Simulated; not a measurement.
# Ag(111) / 2 × (2 Au(111), 2 Ag(111)) / Ag(111): do interface resistances add?

Wanted: transmission through repeats of Ag(111) / 2 × (2 Au(111), 2 Ag(111)) / Ag(111).

Calculated with an electronic-structure code; plane-wave DFT, PBE, PAW files; ballistic transport by layer matching (Landauer), zero bias.

### Step 1. The starting structure

The cell holds 14 atoms: 10 Ag and 4 Au. Cell: a = 2.889 Å, b = 2.889 Å, c = 33.016 Å, α = 87.5°, β = 92.5°, γ = 120.0°. It derives from Ag and Au. Regions: lead, 8 atoms (8 Ag); films, 6 atoms (4 Au and 2 Ag). The structure is stacked along c, and the current runs across the ab planes.

As a file:

```cif
data_structure
_symmetry_space_group_name_H-M 'P 1'
_symmetry_Int_Tables_number 1
_cell_length_a 2.8894
_cell_length_b 2.8894
_cell_length_c 33.0156
_cell_angle_alpha 87.492
_cell_angle_beta 92.508
_cell_angle_gamma 120.000
_cell_volume 238.40
loop_
_atom_site_label
_atom_site_type_symbol
_atom_site_fract_x
_atom_site_fract_y
_atom_site_fract_z
_atom_site_occupancy
Ag1 Ag 0.01192 0.98808 0.03577 1
Ag2 Ag 0.36911 0.63089 0.10732 1
Ag3 Ag 0.72629 0.27371 0.17887 1
Ag4 Ag 0.08347 0.91653 0.25042 1
Au5 Au 0.44059 0.55941 0.32176 1
Au6 Au 0.79763 0.20237 0.39289 1
Ag7 Ag 0.15474 0.84526 0.46423 1
Ag8 Ag 0.51192 0.48808 0.53577 1
Au9 Au 0.86904 0.13096 0.60711 1
Au10 Au 0.22608 0.77392 0.67824 1
Ag11 Ag 0.58319 0.41681 0.74958 1
Ag12 Ag 0.94038 0.05962 0.82113 1
Ag13 Ag 0.29756 0.70244 0.89268 1
Ag14 Ag 0.65474 0.34526 0.96423 1
```

### Step 2. With 2 films

The film is laid into the lead at the lead's in-plane lattice, and the cell closes on the lead's own image. The mesh across the current, 28×28, is finer than the density's, because channels open and close sharply across the zone. Energies from -1 to 1 eV in steps of 0.036 eV cover the slope of the Fermi function at 300 K, so the program can form a conductance.

Input file input.yaml:

```yaml
crystal:
  lattice:
    - [2.8893797293, 0.0, 0.0]
    - [-1.4446898646, 2.5022762467, 0.0]
    - [-1.4446898646, 0.8340920822, 32.9733892549]
  atoms:
    - { symbol: Ag, position: [0.0119246091, 0.9880753909, 0.0357738274] }
    - { symbol: Ag, position: [0.3691071607, 0.6308928393, 0.1073214821] }
    - { symbol: Ag, position: [0.7262897123, 0.2737102877, 0.1788691368] }
    - { symbol: Ag, position: [0.0834722639, 0.9165277361, 0.2504167916] }
    - { symbol: Au, position: [0.4405853502, 0.5594146498, 0.3217560505] }
    - { symbol: Au, position: [0.7976289712, 0.2023710288, 0.3928869137] }
    - { symbol: Ag, position: [0.1547420575, 0.8452579425, 0.4642261726] }
    - { symbol: Ag, position: [0.5119246091, 0.4880753909, 0.5357738274] }
    - { symbol: Au, position: [0.8690376954, 0.1309623046, 0.6071130863] }
    - { symbol: Au, position: [0.2260813165, 0.7739186835, 0.6782439495] }
    - { symbol: Ag, position: [0.5831944028, 0.4168055972, 0.7495832084] }
    - { symbol: Ag, position: [0.9403769544, 0.0596230456, 0.8211308632] }
    - { symbol: Ag, position: [0.297559506, 0.702440494, 0.8926785179] }
    - { symbol: Ag, position: [0.6547420575, 0.3452579425, 0.9642261726] }
kpoints:
  mp_grid: { grid: [15, 15, 1] }
hamiltonian:
  xc: pbe
scf:
  occupations: { method: fermi_dirac, width: 0.1 }
output:
  transmission: { leads: [[0, 1]], kmesh: [28, 28], e_range: [-1.0, 1.0], de: 0.036 }
  write_potential: true
  write_density: true
  volumetric_format: npy
  elf: true
```

Command:

```console
$ dft run input.yaml --threads 4 --pin off --max-ram 8192MiB --backend cpu --events-out ev --progress --plain --runs-dir out
```

Numbers of over 12 decimals in the logs are rounded to 6 here.

Output:

```text
Warning: crystal.symmetry: narrowed to the stabiliser of the k-point mesh — unitary ops 12 → 4; excluded 8 operations that carry a point of the 15×15×1 mesh (shift [0, 0, 0]) off the mesh (the run samples exactly the mesh kpoints.mp_grid names, as under crystal.symmetry.detect: false, and its converged state has the mesh's symmetry, not the crystal's; ε∞, the Born charges and the force constants of a linear response (`dielectric:` by the response, `phonons.method: dfpt`) are averaged over those of the crystal's operations that the state keeps within a tolerance, where `mesh_tensors`, `unaveraged_element` or `gamma_mean_max_change_ev_ang2` stands beside them; [rest of the remark cut]
Engine: dft, x86_64-unknown-linux-gnu
Pseudopotentials: kind: paw
Pseudopotential: Ag, paw, valence charge 19, recommended cutoff 420 eV (normal), Ag.paw
Pseudopotential: Au, paw, valence charge 19, recommended cutoff 420 eV (normal), Au.paw
Functional definition: PBE
  parameter kappa = 0.804
  parameter beta = 0.066725
  exchange = pbe_x(kappa = kappa, mu = beta*pi^2/3)
  correlation = pbe_c(beta = beta)
Crystal: 14 atoms, lattice volume = 238.398 Å³
Basis set: ecut = 420 eV, 4665 PW (Γ)
Bands: 160, of which v1, the nominal top of the filled ones, is band 133 counted from 1 (132 counted from 0)
Symmetry: 4 space group operations
k-points: 64 of 225
Non-local potential: Ag, projectors of the file, l = 0: 3, l = 1: 2, l = 2: 2, l = 3: 1
Non-local potential: Au, projectors of the file, l = 0: 3, l = 1: 2, l = 2: 2, l = 3: 1
PAW form: soft (Blöchl's): semilocal exchange-correlation on the pseudo side does not see the compensation charge
PAW one-centre angular grid: Ag, 590 points (default); XC on 64 Gauss nodes
PAW one-centre angular grid: Au, 590 points (default); XC on 64 Gauss nodes
Initial density: superposition of atomic densities (neutral atoms: chi_scale 0, normalization atom), corrected by the library's trained network
Initial wavefunctions: pseudopotential atomic-orbital guess
Functional: x = pbe(κ = 0.804, μ = 0.219515), c = pbe(β = 0.066725)
SCF iter   1: F=—  HF=-128502.892378 eV  |F-HF|=—  |Δ(HF+E_count)|=         —  Δρ=1.83e-3  dr2=3.56e-1  ethr=1.77e-3  ⟨swp⟩=4.9  Hψ=30834  notcnv=0  defer=645
preconditioner: auto → Kerker (q_TF=auto, 2.779 Å⁻¹)  [metal: Δε(μ)=0.026 eV  Ē_g=11.097 eV  σ=0.100 eV  W_gap=0.07  n_scr=100 (ndim 8)  ℏωp=29.8 eV  f_vac=0.000  D(μ)=3.70/eV (n_scr^D=16)]
SCF iter   2: F=—  HF=-128502.897241 eV  |F-HF|=—  |Δ(HF+E_count)|=   4.86e-3  Δρ=1.08e-3  dr2=2.06e-1  ethr=1.34e-4  ⟨swp⟩=1.1  Hψ=11799  notcnv=0  defer=757
SCF iter   3: F=—  HF=-128502.894679 eV  |F-HF|=—  |Δ(HF+E_count)|=   2.56e-3  Δρ=4.05e-4  dr2=3.11e-2  ethr=7.74e-5  ⟨swp⟩=1.0  Hψ=9234  notcnv=0  defer=757
SCF iter   4: F=—  HF=-128502.894105 eV  |F-HF|=—  |Δ(HF+E_count)|=   5.74e-4  Δρ=2.49e-4  dr2=9.94e-4  ethr=1.17e-5  ⟨swp⟩=1.0  Hψ=9234  notcnv=0  defer=757
SCF iter   5: F=—  HF=-128502.894148 eV  |F-HF|=—  |Δ(HF+E_count)|=   4.28e-5  Δρ=8.38e-5  dr2=1.51e-4  ethr=3.73e-7  ⟨swp⟩=1.0  Hψ=9234  notcnv=0  defer=757
SCF iter   6: F=—  HF=-128502.894151 eV  |F-HF|=—  |Δ(HF+E_count)|=   2.29e-6  Δρ=2.51e-5  dr2=1.48e-5  ethr=5.68e-8  ⟨swp⟩=1.0  Hψ=9234  notcnv=0  defer=757
SCF iter   7: F=—  HF=-128502.894097 eV  |F-HF|=—  |Δ(HF+E_count)|=   5.35e-5  Δρ=9.71e-6  dr2=2.12e-6  ethr=5.55e-9  ⟨swp⟩=1.0  Hψ=9536  notcnv=0  defer=762
SCF iter   8: F=—  HF=-128502.894097 eV  |F-HF|=—  |Δ(HF+E_count)|=   1.50e-7  Δρ=6.45e-6  dr2=6.33e-7  ethr=7.99e-10  ⟨swp⟩=1.6  Hψ=9450  notcnv=0  defer=762
SCF iter   9: F=—  HF=-128502.894097 eV  |F-HF|=—  |Δ(HF+E_count)|=   3.80e-8  Δρ=2.48e-6  dr2=1.35e-7  ethr=2.38e-10  ⟨swp⟩=1.0  Hψ=9251  notcnv=0  defer=762
SCF iter  10: F=-128502.894097 eV  HF=-128502.894097 eV  |F-HF|=1.54e-8  |Δ(HF+E_count)|=   2.90e-9  Δρ=1.09e-6  dr2=1.71e-8  ethr=3.76e-11  ⟨swp⟩=8.8  Hψ=36374  notcnv=0
SCF 1 converged in 10 iterations: F = -128502.894097 eV  dr2 = 1.71e-8
  greatest PAW one-centre occupation: 1.000 electrons in one spin orbital (limit 2), on the Ag atom at site 12 (counted from 0), in its partial waves of l = 0
transmission: 931 of 9284 steps passed
transmission: 1859 of 9284 steps passed
[...]
transmission: 9284 of 9284 steps passed
SCF converged after 10 iterations
Free energy (F): -128502.894097 eV
Harris-Foulkes:  -128502.894097 eV  (|F-HF|=1.54e-8)
Internal energy: -128502.770495 eV  (E = F + TS)
E sigma→0 (E₀):  -128502.832296 eV
Entropy (-TS):   -0.123602 eV (-8.829 meV/atom)
Fermi energy:    18.383099 eV
--- Per-component energies (eV) ---
  E_band       = -3161.527721
  E_kinetic    = 7696.260123
  E_local      = -28730.686199  (includes V_loc(G=0)·N_el)
  E_nonlocal   = 1095.208731
  E_hartree    = 12895.416844
  E_xc         = -2763.991203
  E_vxc        = -3454.519000  (∫ρ·V_xc dr)
  E_paw        = -77845.493375  (= ΣΔE_a)
  E_vpaw       = -5558.630360  (= ΣTr[D̂ρ^β])
  E_aug_tail   = 0.009200  (compensation charges beyond the density's cutoff)
  E_ewald      = -40849.494616
  E_smearing   = -0.123602  (= −TS)
  E_closure    = -0.000000  (closes the sum)
  Σ components = -128502.894097   (vs F -128502.894097, Δ=0.00e0)
--- Band table (eV; the first three rows and the last of 64) ---
  k-point 0: bands = [... 129 lower, 15.2818, 15.3046, 15.3700, 15.3709, 15.9546, 15.9557, 16.0050, 16.0060, ... 23 higher]
  k-point 1: bands = [... 129 lower, 15.3355, 15.3411, 15.3563, 15.6798, 15.9480, 15.9624, 16.0127, 16.2290, ... 23 higher]
  k-point 2: bands = [... 129 lower, 15.3856, 15.3895, 15.5514, 15.9793, 15.9926, 16.0307, 16.6333, 16.9260, ... 23 higher]
  k-point 63: bands = [... 129 lower, 18.2730, 18.5037, 18.5283, 18.6973, 19.0515, 19.4447, 19.6777, 20.1184, ... 23 higher]
--- Transmission ---
  basis      : 61 plane waves across, 44 finite elements along
  points     : 211, standing for a mesh of 28 x 28
  filling    : by the input's occupations and mesh, since the crystals that have channels conduct as metals do. If one of these is a semiconductor, that mesh has misplaced its level
  energies   : 56 from -1.000000 to 0.980000 eV about the Fermi level, 0.036000 eV apart; the leads are filled to 0.000000 eV, and channels, transmission and decay are at 0.008000 eV
  crystal 0  : Ag1, at the sites [0, 1], period 2.3592 Å, over 18.87 Å; its Hamiltonian steps by up to 1.5 meV
    offset         : up to 0.0000 Å between an atom of the period and one for which it stands
    filled         : 13.4 meV over the level at which it is neutral
    channels       : 7.844388e-1 a spin
    conductance    : 8.4324e14 S/m² at 300 K; may be off by some 0.0 % by where its bands' edges are placed, 3.7 % from the k-mesh, 0.0 % from the distance to neutral
    slowest decay  : 0.0363 /Å at (0.0714, 0.0000)
  junction   : crystal 0 to crystal 0, 0.70 to 31.31 Å
    transmission   : 6.695680e-1 a spin
    conductance    : 7.1863e14 S/m² at 300 K (7.2344e14 on every other point, 7.1877e14 on every other energy)
    error estimate : 0.0 % from the energy spacing and 0.0 % from band edges of the leads and from resonances (wavevectors taken as independent; lower de), 4.3 % from the k-mesh, 0.1 % from the steps of its leads' Hamiltonians or their offsets (lay more layers), 0.1 % from the distance to neutral
    resistance     : 2.0566e-4 Ω µm² beyond half of each lead's own
```

The job ended after 3.9 min (4 threads of Intel Xeon 6975P-C (Granite Rapids), shared host; peak memory 2.1 GiB; 15 min of CPU time).

This step gave:

```yaml
free_energy: -128502.8941 eV
energy_at_zero_smearing: -128502.8323 eV
fermi_energy: 18.38 eV
cell_area: 7.230 Å²
step_of_the_lead_s_potential: 1.5 meV
ballistic_conductance_of_the_lead: 8.43e14 S/m²
estimated_errors_of_the_lead_s_conductance: 0, 3.7, 0 % (band edges, k-mesh, distance from neutral)
lead_conductance_per_cell: 0.7869 G₀
conductance_of_the_junction: 7.19e14 S/m²
junction_conductance_per_cell: 0.6706 G₀
estimated_errors_of_the_junction_s_conductance: 0, 0, 4.3, 0.1, 0.1 % (energy step, band edges, k-mesh, leads' steps, distance from neutral)
area_resistance_that_the_stack_adds_contact_term_taken_off_spin_by_spin: 0.2057 fΩ m²
```

Per spin. Transmission, zone mean against energy, zero at the Fermi level:

energy (eV), transmission, zone mean and a bar from the least value:
```
   -1.000      0.602 ##
   -0.964      0.613 ####
   -0.892      0.592 
   -0.820      0.601 ##
   -0.712      0.608 ###
   -0.640      0.607 ###
   -0.532      0.616 ####
   -0.424      0.673 ##############
   -0.388      0.706 ####################
   -0.352      0.693 ##################
   -0.244      0.689 #################
   -0.136      0.670 ##############
   -0.064      0.672 ##############
    0.008      0.670 ##############
    0.044      0.672 ##############
    0.116      0.687 #################
    0.224      0.746 ###########################
    0.332      0.737 ##########################
    0.404      0.731 #########################
    0.512      0.726 ########################
    0.620      0.726 ########################
    0.692      0.725 ########################
    0.800      0.725 ########################
    0.872      0.740 ##########################
    0.980      0.761 ##############################
```

Per spin. The open channels, zone mean, lead by energy, zero at the Fermi level:

| energy (eV) | open channels, zone mean, lead |
| --- | --- |
| -1.000 | 0.690 |
| -0.928 | 0.690 |
| -0.856 | 0.690 |
| -0.784 | 0.698 |
| -0.712 | 0.698 |
| -0.676 | 0.698 |
| -0.604 | 0.721 |
| -0.532 | 0.767 |
| -0.460 | 0.800 |
| -0.388 | 0.800 |
| -0.316 | 0.792 |
| -0.244 | 0.792 |
| -0.172 | 0.792 |
| -0.100 | 0.792 |
| -0.028 | 0.784 |
| 0.008 | 0.784 |
| 0.080 | 0.784 |
| 0.152 | 0.846 |
| 0.224 | 0.861 |
| 0.296 | 0.846 |
| 0.368 | 0.846 |
| 0.440 | 0.838 |
| 0.512 | 0.838 |
| 0.584 | 0.838 |
| 0.656 | 0.838 |
| 0.692 | 0.838 |
| 0.764 | 0.823 |
| 0.836 | 0.823 |
| 0.908 | 0.876 |
| 0.980 | 0.869 |

Transmission over k1 and k2. At 0.0080 eV from the Fermi level.

Ten even steps from '0' (0.00) to '9' (1.00), each cell a mean:
```
2599999999999954800000000007
4999999999999999530000000000
8999999999999999986000000000
9999998877778899999800000000
9999987666666678999992000000
9999976666676666789999400000
9999976667888876667999970000
9999976679999999766799999100
5999976679996669986678999803
2999986679990004998667999965
2599997668990000299766799993
2489998766899200099976689999
4518999866789944499976679999
8002999986668999999976679999
9000199999766789999876679999
9000007999986666777666679999
9000000499998766666666789999
9000000029999988776677899999
9000000000899999999999999999
5000000000047999999999999999
2500000000006569999999999996
2425777777754224479999999742
```
Columns: k1 (b1) from -0.5 to 0.464; rows upwards: k2 (b2) from -0.5 to 0.464.

Open channels over k1 and k2. At 0.0080 eV from the Fermi level.

Ten even steps from '0' (0.00) to '9' (1.00), each cell a mean:
```
9999999999999999900000000007
9999999999999999940000000000
9999999999999999996000000000
9999999999999999999800000000
9999999999999999999992000000
9999999999999999999999500000
9999999999999999999999970000
9999999999999999999999999100
9999999999996669999999999933
9999999999990004999999999999
9999999999990000299999999999
9999999999999200099999999999
9559999999999944499999999999
9003999999999999999999999999
9000199999999999999999999999
9000007999999999999999999999
9000000599999999999999999999
9000000029999999999999999999
9000000000899999999999999999
9000000000069999999999999999
9500000000009999999999999999
9977777777779999999999999999
```
Columns: k1 (b1) from -0.5 to 0.464; rows upwards: k2 (b2) from -0.5 to 0.464.

Electrostatic potential energy in the ca plane at fractional y = 0.060, with atoms of Ag and Au within 0.2 Å of it. With pseudopotentials it is smooth inside the atoms' cores, unlike the true potential.

Ten even steps from '0' (-22 eV) to '9' (21 eV), each cell a mean:
```
14899999999867899754689999999840016899889999
57999999998533689988999999999720004899999999
89999888997312489999999999999720004899999999
99999888997322589988899999999851027997668999
78999889998645799754589999999986679974336899
36899999999888998411269999999999999973124899
03799999999999997300159999999999999974225899
03799999999999998411369999999986568986558999
```
Columns run along c (16.0 Å, from fractional 0.04 to 0.53 of the cell; values clipped at the 3rd and 97th percentile), rows up along a (2.9 Å).

ELF in the ca plane at fractional y = 0.060, with atoms of Ag and Au within 0.2 Å of it. It is the smooth field of the valence electrons, not physical close to the nuclei.

Ten even steps from '0' (0.15) to '9' (0.70), each cell a mean:
```
74100000000122100234200011100146763100000000
31000000001455300000000011110258874210000000
00000010002577410000000011110257874200000000
00000110001576300001000011100146653101221000
10000000000343100134310011100023321014653000
52000000000010001478620011100001110025774100
85100000000000001589730011100001110015663000
96100000000000001478620011100023331002331000
```
Columns run along c (16.0 Å, from fractional 0.04 to 0.53 of the cell), rows up along a (2.9 Å).

Valence density in the ca plane at fractional y = 0.060, with atoms of Ag and Au within 0.2 Å of it. It is the smooth field of the valence electrons, not physical close to the nuclei.

Ten steps, logarithmic in the rise over the least value, from '0' (0 e/Å³) to '9' (13 e/Å³), each cell a mean:
```
86210110001233211355420011111257874211211000
53101111012576421122100012111368985210100000
21001222113788521011000012111368985211110000
10001222113687521122210011111257763213442100
32001221012455311356521111110124432135764211
64200110000222112588741112110011211147885211
96310110000011013799851112210011211136775211
97310000000011112688741111110124442124543100
```
Columns run along c (16.0 Å, from fractional 0.04 to 0.53 of the cell), rows up along a (2.9 Å).

The lead's potential steps by 1.5 meV from period to period, small in itself. The program estimates the junction's conductance to 4.3 % from the k-mesh, 0.1 % from the leads' distance from neutral and 0.1 % from their steps.

By hand: 1/G − 1/G_lead = 1/0.7186 − 1/0.8432 = 0.206 fΩ m² with G in 10¹⁵ S/m².

### Step 3. With 3 films, bilayers 3

The stack now holds 3 films; the k-mesh follows the cell, and the energies span -0.27 to 0.27 eV.

System of this step: Ag(111) / 3 × (2 Au(111), 2 Ag(111)) / Ag(111). The cell holds 18 atoms: 12 Ag and 6 Au. Cell: a = 2.889 Å, b = 2.889 Å, c = 42.383 Å, α = 90.0°, β = 90.0°, γ = 120.0°. It derives from Ag and Au. Regions: lead, 8 atoms (8 Ag); films, 10 atoms (6 Au and 4 Ag). The structure is stacked along c, and the current runs across the ab planes.

Input file input.yaml:

```yaml
crystal:
  lattice:
    - [2.8893797293, 0.0, 0.0]
    - [-1.4446898646, 2.5022762467, 0.0]
    - [0.0, 0.0, 42.3825778725]
  atoms:
    - { symbol: Ag, position: [0.0, 0.0, 0.0278318213] }
    - { symbol: Ag, position: [0.3333333333, 0.6666666667, 0.083495464] }
    - { symbol: Ag, position: [0.6666666667, 0.3333333333, 0.1391591067] }
    - { symbol: Ag, position: [0.0, 0.0, 0.1948227493] }
    - { symbol: Au, position: [0.3333333333, 0.6666666667, 0.2503242613] }
    - { symbol: Au, position: [0.6666666667, 0.3333333333, 0.3056636427] }
    - { symbol: Ag, position: [0.0, 0.0, 0.3611651547] }
    - { symbol: Ag, position: [0.3333333333, 0.6666666667, 0.4168287973] }
    - { symbol: Au, position: [0.6666666667, 0.3333333333, 0.4723303093] }
    - { symbol: Au, position: [0.0, 0.0, 0.5276696907] }
    - { symbol: Ag, position: [0.3333333333, 0.6666666667, 0.5831712027] }
    - { symbol: Ag, position: [0.6666666667, 0.3333333333, 0.6388348453] }
    - { symbol: Au, position: [0.0, 0.0, 0.6943363573] }
    - { symbol: Au, position: [0.3333333333, 0.6666666667, 0.7496757387] }
    - { symbol: Ag, position: [0.6666666667, 0.3333333333, 0.8051772507] }
    - { symbol: Ag, position: [0.0, 0.0, 0.8608408933] }
    - { symbol: Ag, position: [0.3333333333, 0.6666666667, 0.916504536] }
    - { symbol: Ag, position: [0.6666666667, 0.3333333333, 0.9721681787] }
kpoints:
  mp_grid: { grid: [15, 15, 1] }
hamiltonian:
  xc: pbe
scf:
  occupations: { method: fermi_dirac, width: 0.1 }
output:
  transmission:
    leads: [[0, 1]]
    kmesh: [28, 28]
    e_range: [-0.27, 0.27]
    de: 0.036
  write_potential: true
  write_density: true
  volumetric_format: npy
```

Output:

```text
[...]
Crystal: 18 atoms, lattice volume = 306.427 Å³
Basis set: ecut = 420 eV, 5961 PW (Γ)
Bands: 206, of which v1, the nominal top of the filled ones, is band 171 counted from 1 (170 counted from 0)
Symmetry: 12 space group operations
[...]
k-points: 27 of 225
[...]
--- Transmission ---
  basis      : 61 plane waves across, 55 finite elements along
  points     : 80, standing for a mesh of 28 x 28
[...]
filled         : 13.9 meV over the level at which it is neutral
    channels       : 7.844388e-1 a spin
[...]
slowest decay  : 0.0399 /Å at (0.0714, 0.0000)
  junction   : crystal 0 to crystal 0, 0.70 to 40.72 Å
    transmission   : 6.396176e-1 a spin
[...]
resistance     : 2.7722e-4 Ω µm² beyond half of each lead's own
[key lines of the parts left out:]
SCF converged after 10 iterations
Free energy (F): -169982.700698 eV
Fermi energy:    18.545893 eV
```

The job ended after 60 s (4 threads; peak memory 2.1 GiB).

This step gave:

| Property | Result |
| --- | --- |
| free energy | -169982.7007 eV |
| energy at zero smearing | -169982.6188 eV |
| Fermi energy | 18.55 eV |
| step of the lead's potential | 1.6 meV |
| conductance of the junction | 6.83e14 S/m² |
| junction conductance per cell | 0.6378 G₀ |
| estimated errors of the junction's conductance | 0.1, 0, 4.9, 0.2, 0.2 % (energy step, band edges, k-mesh, leads' steps, distance from neutral) |
| area resistance that the stack adds (contact term taken off, spin by spin) | 0.2772 fΩ m² |

Per spin. Transmission, zone mean against energy, zero at the Fermi level:

| energy (eV) | transmission, zone mean |
| --- | --- |
| -0.270 | 0.677 |
| -0.234 | 0.671 |
| -0.198 | 0.657 |
| -0.162 | 0.643 |
| -0.126 | 0.642 |
| -0.090 | 0.637 |
| -0.054 | 0.633 |
| -0.018 | 0.633 |
| 0.018 | 0.640 |
| 0.054 | 0.644 |
| 0.090 | 0.643 |
| 0.126 | 0.658 |
| 0.162 | 0.661 |
| 0.198 | 0.695 |
| 0.234 | 0.722 |
| 0.270 | 0.706 |

The conductance of the junction is 6.8e14 S/m², 4.9 % under the 7.2e14 S/m² of the last finished run, within the error estimates, leads' steps apart, of 4.3 and 4.9 %.

[end of part 1 of 2]

[Logs are printed without paths, hosts, clocks, repeated set-up lines and the standing remarks that a program may print on its own settings, such as how far it seeks lower states.]

[Hosts, paths, dates, database ids (printed as entryN), source tags and the programs' standing remarks are cut or masked in the printed files.]
